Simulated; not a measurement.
# From PBEsol to G0W0: TeWSe (2H monolayer), part 2 of 2

Wanted: the fundamental gap of TeWSe (2H monolayer) with a many-body correction, and what it costs.

PBEsol, then G0W0 on it, plane waves, PAW. Known limits of the many-body steps: not at the basis limit; coarse mesh for a sheet; no spin-orbit coupling.

So far. Step 3 (Bands along the symmetry lines): The gap is indirect, with the least direct gap 0.17 eV higher.

## 4. G0W0 on the 6×6×1 mesh

Now the one-shot GW correction: screening in the RPA, then the self-energy of the levels asked for. This step takes PAW set soft_1 files.

This step: G0W0 on PBEsol, plane waves, PAW; PAW set soft_1.

Contents of input.yaml:

```yaml
crystal:
  lattice:
    - [3.3435786038, 0.0, 0.0]
    - [-1.6717893019, 2.8956240105, 0.0]
    - [0.0, 0.0, 30.2]
  atoms:
    - { symbol: W, position: [0.3333333333, 0.6666666667, 0.5041386363] }
    - { symbol: Se, position: [0.6666666667, 0.3333333333, 0.5581009064] }
    - { symbol: Te, position: [0.6666666667, 0.3333333333, 0.4418990936] }
  periodic: [true, true, false]
kpoints:
  mp_grid: { grid: [6, 6, 1] }
hamiltonian:
  xc: pbesol
  pseudopotentials: { kind: paw, paw: { folder: soft_1 }, xc_functional: pbe }
scf:
  occupations: { method: fixed }
  convergence: { dr2_threshold: 1.0e-10 }
gw:
  n_empty_bands: 347
  ecut_chi: 65.0
  qp_bands: [v2, c2]
  qp_kpoints: band_edges
  screening: { model: contour_deformation }
```

Launch:

```bash
$ dft run input.yaml --threads 4 --pin off --max-ram 17510MiB --backend cpu --events-out ev --progress --plain --runs-dir out
```

Numbers of over 12 decimals in the logs are rounded to 6 here.

The log of the run:

```text
[...]
Crystal: 3 atoms, lattice volume = 292.389 Å³
Basis set: ecut = 420 eV, 5789 PW (Γ)
Bands: 28, of which v1, the nominal top of the filled ones, is band 23 counted from 1 (22 counted from 0)
Symmetry: 6 space group operations
[...]
k-points: 7 of 36 (time reversal used)
[...]
SCF iter   1: F=—  HF=-22584.748687 eV  |F-HF|=—  |Δ(HF+E_count)|=         —  Δρ=1.52e-2  dr2=2.79e0  ethr=3.10e-3  ⟨swp⟩=7.1  Hψ=966  notcnv=0  defer=20
[...]
SCF iter  14: F=-22584.263747 eV  HF=-22584.263747 eV  |F-HF|=4.00e-11  |Δ(HF+E_count)|=  3.27e-11  Δρ=9.30e-8  dr2=7.36e-11  ethr=1.00e-12  ⟨swp⟩=18.3  Hψ=1250  notcnv=0
SCF 1 converged in 14 iterations: F = -22584.263747 eV  dr2 = 7.36e-11
[...]
G₀W₀ screening: q 1/7
[... further progress lines ...]
SCF converged after 14 iterations
Free energy (F): -22584.263747 eV
[...]
Internal energy: -22584.263747 eV  (E = F + TS)
E sigma→0 (E₀):  -22584.263747 eV
Fermi energy:    -4.966687 eV
[...]
--- Band table (eV; the first three rows and the last of 7) ---
  k-point 0: bands = [... 19 lower, -7.0701, -5.6606, -5.6606, -5.3383, -1.8640 (-1.8639°), -1.8640 (-1.8639°), -0.9885, -0.9636, ... 1 higher]
  k-point 1: bands = [... 19 lower, -6.9122, -6.2129, -6.0025, -5.4347, -2.7629, -2.2616, -1.9995, -1.0225, ... 1 higher]
  k-point 2: bands = [... 19 lower, -7.3648, -6.9180, -6.1053, -5.6111, -3.1467, -2.5919, -1.6758, -0.6276, ... 1 higher]
  k-point 6: bands = [... 19 lower, -8.3837, -8.3473, -7.0844, -4.9667, -3.3253, -2.5783, -1.5012, -0.2056, ... 1 higher]
  ° read free of the cell's end (the report's vacuum.weakly_bound_levels)
--- G₀W₀: contour deformation, 7 samples at zero and on the imaginary axis and 2 off it, 36 q-points, 347 empty bands' worth ---
  eigenvalues of the whole cell's RPA ε∞ on this k-mesh (on a slab, of 1 + 4πα/V) = 1.1903, 4.6222, 4.6222; static W/v taken at q = 0 is 0.423722
  gw.qp_kpoints: band_edges: 7 of 7 stored k-points solved, in 1 pass; an edge of the gap read off the rows below is read off those points alone
    ik  band        ε_KS         Σx   Σc(E_QP)       V_xc       Z   E_QP_lin       E_QP  E_QP is
     0    22     -5.6606   -19.8478     1.0357   -18.8541  0.7299    -5.6186    -5.6186  root
     0    23     -5.3383   -17.6491     0.9468   -16.6016  0.7271    -5.4391    -5.4388  root
     0    24     -1.8640   -13.8120    -3.7094   -18.1676  0.7221    -1.2004    -1.2177  root
     0    25     -1.8640   -13.8120    -3.7094   -18.1676  0.7221    -1.2004    -1.2177  root
     1    22     -6.0025   -19.3911     1.2493   -18.1427  0.7236    -6.0016    -6.0016  root
     1    23     -5.4347   -18.2567     1.1222   -17.0513  0.7255    -5.5181    -5.5180  root
     1    24     -2.7629   -12.3492    -3.4978   -16.4113  0.7370    -2.1872    -2.1985  root
     1    25     -2.2616   -13.3223    -3.7828   -17.7891  0.7382    -1.5601    -1.5777  root
     2    22     -6.1053   -18.0773     1.3710   -16.6192  0.7141    -6.1926    -6.1923  root
     2    23     -5.6111   -18.3812     1.2804   -17.0079  0.7353    -5.7042    -5.7040  root
     2    24     -3.1467   -13.0776    -3.6317   -17.3004  0.7318    -2.5440    -2.5556  root
     2    25     -2.5919   -14.9373    -3.7940   -19.3925  0.7190    -1.9135    -1.9306  root
     3    22     -5.9105   -17.3987     1.3775   -15.8442  0.7268    -6.0885    -6.0875  root
     3    23     -5.3388   -17.4668     1.2888   -16.0220  0.7455    -5.4953    -5.4947  root
     3    24     -2.5857   -12.6847    -3.9476   -17.2107  0.7239    -1.9931    -2.0073  root
     3    25     -2.5566   -16.3541    -4.2059   -21.2911  0.7074    -1.8029    -1.8255  root
     4    22     -6.2663   -17.6099     1.7065   -15.6547  0.7348    -6.5170    -6.5150  root
     4    23     -5.4095   -18.8089     1.1269   -17.6389  0.7261    -5.4527    -5.4526  root
     4    24     -3.4745   -12.8740    -3.2840   -16.7255  0.7391    -2.8977    -2.9071  root
     4    25     -2.5530   -14.1190    -3.9516   -18.7147  0.7202    -1.8919    -1.9088  root
     5    22     -6.8323   -18.0484     2.0626   -15.7190  0.7196    -7.1023    -7.0992  root
     5    23     -5.3086   -17.8039     0.8393   -16.9144  0.7290    -5.3587    -5.3587  root
     5    24     -3.0238   -13.8216    -3.5950   -18.0150  0.7279    -2.4134    -2.4254  root
     5    25     -2.3009   -15.5883    -4.3324   -20.6266  0.7051    -1.5697    -1.5950  root
     6    22     -7.0844   -18.7675     2.1800   -16.3603  0.7073    -7.3134    -7.3117  root
     6    23     -4.9667   -17.7822     0.4450   -17.3326  0.7289    -4.9712    -4.9712  root
     6    24     -3.3253   -15.2298    -3.6684   -19.5798  0.7229    -2.6291    -2.6438  root
     6    25     -2.5783   -12.7910    -3.7058   -17.1142  0.7357    -1.9479    -1.9609  root
```

Elapsed: 3.4 min, on 4 threads of Arm Neoverse V1, shared host; peak memory 3.1 GiB.

This step gave:

- bands summed: 370
- plane waves in the screening matrix: 339
- q-points in the mesh: 36
- G0W0 gap on the mesh: 2.064 eV
- k of the valence top: 0.3333, 0.3333, 0
- k of the conduction bottom: 0.1667, 0.1667, 0
- starting gap on the mesh: 1.492 eV
- Z at the valence top: 0.7289
- Z at the conduction bottom: 0.7391
- least direct G0W0 gap on the computed points: 2.327 eV

The gap on the mesh goes from 1.49 eV to 2.06 eV, a correction of +0.57 eV. Between the two edge states, bare exchange in place of the xc potential would open the gap by 4.30 eV, and correlation takes back 3.73 eV. The start differs from the 1.47 eV found before because this mesh misses an edge.

Limits: finite bands, cutoff and mesh; coarse mesh for a sheet; no spin-orbit coupling. v1 is the top filled band, c1 the lowest empty one. Levels before and after the correction, in eV, zero at the valence-band top of each column:

|  | conduction bottom | valence top |
| --- | --- | --- |
| Kohn-Sham | 1.49 | 0.00 |
| G0W0 | 2.06 | 0.00 |

|  | level | occupation | energy (eV) |
| --- | --- | --- | --- |
| Kohn-Sham | (0.167 0.167 0) v2 | 2 | -1.300 |
| Kohn-Sham | (0.167 0.167 0) v1 | 2 | -0.443 |
| Kohn-Sham | (0.167 0.167 0) c1 | 0 | 1.492 |
| Kohn-Sham | (0.167 0.167 0) c2 | 0 | 2.414 |
| Kohn-Sham | (0.333 0.333 0) v2 | 2 | -2.118 |
| Kohn-Sham | (0.333 0.333 0) v1 | 2 | 0.000 |
| Kohn-Sham | (0.333 0.333 0) c1 | 0 | 1.641 |
| Kohn-Sham | (0.333 0.333 0) c2 | 0 | 2.388 |
| G0W0 | (0.167 0.167 0) v2 | 2 | -1.544 |
| G0W0 | (0.167 0.167 0) v1 | 2 | -0.481 |
| G0W0 | (0.167 0.167 0) c1 | 0 | 2.064 |
| G0W0 | (0.167 0.167 0) c2 | 0 | 3.062 |
| G0W0 | (0.333 0.333 0) v2 | 2 | -2.340 |
| G0W0 | (0.333 0.333 0) v1 | 2 | 0.000 |
| G0W0 | (0.333 0.333 0) c1 | 0 | 2.327 |
| G0W0 | (0.333 0.333 0) c2 | 0 | 3.010 |

The parts of the quasiparticle energy at the two band edges (eV; QP = start + Σx + Σc − Vxc):

| run | edge | start | Σx | Σc | Vxc | Z | QP |
| --- | --- | --- | --- | --- | --- | --- | --- |
| G0W0 | valence top | -4.97 | -17.78 | 0.45 | -17.33 | 0.73 | -4.97 |
| G0W0 | conduction bottom | -3.47 | -12.87 | -3.28 | -16.73 | 0.74 | -2.91 |

The mesh misses an edge: the PBEsol gap is 1.49 eV on it and 1.47 eV over path and its own mesh together. Taking the shift of +0.57 eV as rigid gives 2.04 eV for the zone.

## 5. What spin-orbit coupling does to the gap

The many-body steps leave out spin-orbit coupling, so its effect is taken from a two-component run, with twice the bands.

This step: DFT, PBEsol with spin-orbit coupling, plane waves, PAW; PAW set soft_1.

Contents of input.yaml:

```yaml
crystal:
  lattice:
    - [3.3435786038, 0.0, 0.0]
    - [-1.6717893019, 2.8956240105, 0.0]
    - [0.0, 0.0, 30.2]
  atoms:
    - { symbol: W, position: [0.3333333333, 0.6666666667, 0.5041386363] }
    - { symbol: Se, position: [0.6666666667, 0.3333333333, 0.5581009064] }
    - { symbol: Te, position: [0.6666666667, 0.3333333333, 0.4418990936] }
  periodic: [true, true, false]
kpoints:
  mp_grid: { grid: [6, 6, 1] }
  band_path:
    path:
      - [0.0, 0.0, 0.0]
      - [0.5, 0.0, 0.0]
      - [0.3333333333, 0.3333333333, 0.0]
      - [0.2, 0.2, 0.0]
    npoints: 1
hamiltonian:
  xc: pbesol
  pseudopotentials: { kind: paw_fr, paw: { folder: soft_1 }, xc_functional: pbe }
scf:
  occupations: { method: fixed }
  n_extra_bands: 10
magnetization:
  noncollinear: true
  spin_orbit: true
output:
  eigenvalues: true
  forces: true
  stress: true
```

The log of the run:

```text
[...]
non-collinear run that drives no moment, with spin-orbit: no starting moment large enough to seed its density (crystal.atoms[].spin), no starting occupations that ask for one, no magnetisation constraint and no magnetic field, so the semilocal B_xc is pinned to zero
Crystal: 3 atoms, lattice volume = 292.389 Å³
Basis set: ecut = 420 eV, 5789 PW (Γ), exchange–correlation on 48×48×432 points (8 copies of the dense FFT grid, shifted against one another)
Bands: 56, of which v1, the nominal top of the filled ones, is band 46 counted from 1 (45 counted from 0)
Symmetry: 6 space group operations + 6 with time reversal
[...]
k-points: 7 of 36 (time reversal used)
Projection manifold: j_resolved (fully-relativistic pseudo-atomic orbitals)
[...]
SCF iter   1: F=—  HF=-22611.685015 eV  |F-HF|=—  |Δ(HF+E_count)|=         —  Δρ=1.54e-2  dr2=2.69e0  dr2_m=0.00e0 (ungated)  ethr=3.10e-3  |M|=0.00e0 ∫|m|=0.00e0 μB  |m|>n=0.0e0 m-floor=0.0e0 τ_xc=0.0e0  β_m=0.30  ⟨swp⟩=8.1  Hψ=2086  notcnv=0  defer=39
[...]
spin=Noncollinear: Resta preconditioning applied to the charge; magnetization (m_x, m_y, m_z) channels mix plain (no charge-response kernel on spin).
SCF iter   2: F=—  HF=-22611.363220 eV  |F-HF|=—  |Δ(HF+E_count)|=   3.22e-1  Δρ=1.19e-2  dr2=1.01e0  dr2_m=0.00e0 (ungated)  ethr=3.10e-3  |M|=0.00e0 ∫|m|=0.00e0 μB  |m|>n=0.0e0 m-floor=0.0e0 τ_xc=0.0e0  β_m=0.30  ⟨swp⟩=5.0  Hψ=734  notcnv=0  defer=39
[...]
SCF iter  10: F=-22611.200179 eV  HF=-22611.200179 eV  |F-HF|=2.21e-8  |Δ(HF+E_count)|=   7.61e-8  Δρ=1.92e-6  dr2=1.34e-8  dr2_m=0.00e0 (ungated)  ethr=2.17e-10  |M|=0.00e0 ∫|m|=0.00e0 μB  |m|>n=0.0e0 m-floor=0.0e0 τ_xc=0.0e0  ⟨swp⟩=29.0  Hψ=3697  notcnv=0
SCF 1 converged in 10 iterations: F = -22611.200179 eV  dr2 = 1.34e-8
[...]
SCF converged after 10 iterations
Magnetization: |M| = 0.0000 μB,  M = (+0.0000, +0.0000, +0.0000) μB
Absolute magnetization: 0.0000 μB (∫|m|)
  site 0: m = (+0.0000, +0.0000, +0.0000) μB, |m| = 0.0000 μB  (R = 1.04 Å)
  site 1: m = (+0.0000, +0.0000, +0.0000) μB, |m| = 0.0000 μB  (R = 1.04 Å)
  site 2: m = (+0.0000, +0.0000, +0.0000) μB, |m| = 0.0000 μB  (R = 1.11 Å)
Free energy (F): -22611.200179 eV
[...]
Internal energy: -22611.200179 eV  (E = F + TS)
E sigma→0 (E₀):  -22611.200179 eV
Fermi energy:    -4.732120 eV
[...]
--- Forces (eV/Å), atoms counted from 1 ---
  atom   1  W      0.00000000     0.00000000     0.03197425
  atom   2  Se     0.00000000    -0.00000000     0.07205042
  atom   3  Te    -0.00000000    -0.00000000    -0.10403649
  max |Σ_I F_I| component: 1.18e-5 eV/Å
--- 2D stress c σ (N/m, compression-positive) ---
        1.711048       0.000000       0.000000
        0.000000       1.711048       0.000000
        0.000000       0.000000       0.000000
  P = ½ c Tr σ = 1.7110 N/m
--- Band table (eV; the first three rows and the last of 7) ---
  k-point 0: bands = [... 42 lower, -5.4818, -5.4818, -5.2050, -5.2050, -1.9867 (-1.9867°), -1.9867 (-1.9867°), -1.7393 (-1.7393°), -1.7393 (-1.7393°), ... 6 higher]
  k-point 1: bands = [... 42 lower, -5.9556, -5.8565, -5.4460, -5.3193, -2.7651, -2.7583, -2.3049, -2.2153, ... 6 higher]
  k-point 2: bands = [... 42 lower, -6.1367, -6.0863, -5.5691, -5.5285, -3.2341, -3.0346, -2.5917, -2.5811, ... 6 higher]
  k-point 6: bands = [... 42 lower, -7.1361, -7.0603, -5.1585, -4.7321, -3.3831, -3.3203, -2.5377, -2.5097, ... 6 higher]
  ° read free of the cell's end (the report's vacuum.weakly_bound_levels)
```

The job ended after 17 s (4 threads; peak memory 1.5 GiB; 67 s of CPU time).

Numbers from this step:

- gap: 1.148 eV
- valence top at: K
- conduction bottom at: k = (0.200, 0.200, 0.000)
- least direct gap: 1.349 eV
- cell height: 30.2 Å
- thickness between outer atoms: 3.509 Å
- ionisation potential (top face): 5.073 eV
- electron affinity (top face): 3.925 eV

The gap stands −0.32 eV against PBEsol.

With spin-orbit coupling the PBEsol gap goes from 1.468 eV to 1.148 eV, a change of −0.320 eV, read at the same corners and edge points and on the mesh. Added to the G0W0 gap, 2.040 eV (2.064 eV on the mesh, less 0.024 eV for edges off it), it gives 1.720 eV.

## 6. Summary of results

```
PBEsol gap                           : 1.47 eV, indirect
G0W0 gap on the mesh                 : 2.06 eV, from k = (0.333, 0.333, 0.000) to k = (0.167, 0.167, 0.000)
G0W0 gap over the zone (rigid shift) : 2.04 eV
with the spin-orbit change           : 1.72 eV
GW settings                          : 6×6×1 mesh, 347 empty bands, screening to 65 eV, PAW set soft_1 files
known limits                         : not at the basis limit; coarse mesh for a sheet
```

In words: G0W0 changes the gap by +0.57 eV, from 1.49 eV to 2.06 eV on the mesh: the valence edge shifts by −0.004 eV and the conduction edge by +0.57 eV on the run's own scale; in a sheet such absolute shifts are far from their band limit. Z is 0.73 and 0.74 at the edges, as usual for well-defined quasiparticles. The GW step took 3.4 min, about 38 times the 5.3 s of the PBEsol step. The run is at finite bands, cutoff and mesh; with a second rung (166 bands and 36 eV gave 2.04 eV, 370 bands and 65 eV 2.06 eV), a line in one over the bands estimates the limit at 2.08 eV on this mesh. The mesh in the plane is coarse for a sheet; gap and any exciton binding can still move on denser ones.

[Paths, hosts, dates, memory and timing lines, banners, echoed tables and standing remarks are left out of the program output.]

[Logs are printed without paths, hosts, clocks, repeated set-up lines and the standing remarks that a program may print on its own settings, such as how far it seeks lower states.]

[Runs of the session that timed out or met a known fault of the program may be left out.]

[Cells called generated may have been cut or substituted from an entry of the Crystallography Open Database or the Materials Project.]

[Hosts, paths, dates, database ids (printed as entryN), source tags and the programs' standing remarks are cut or masked in the printed files.]
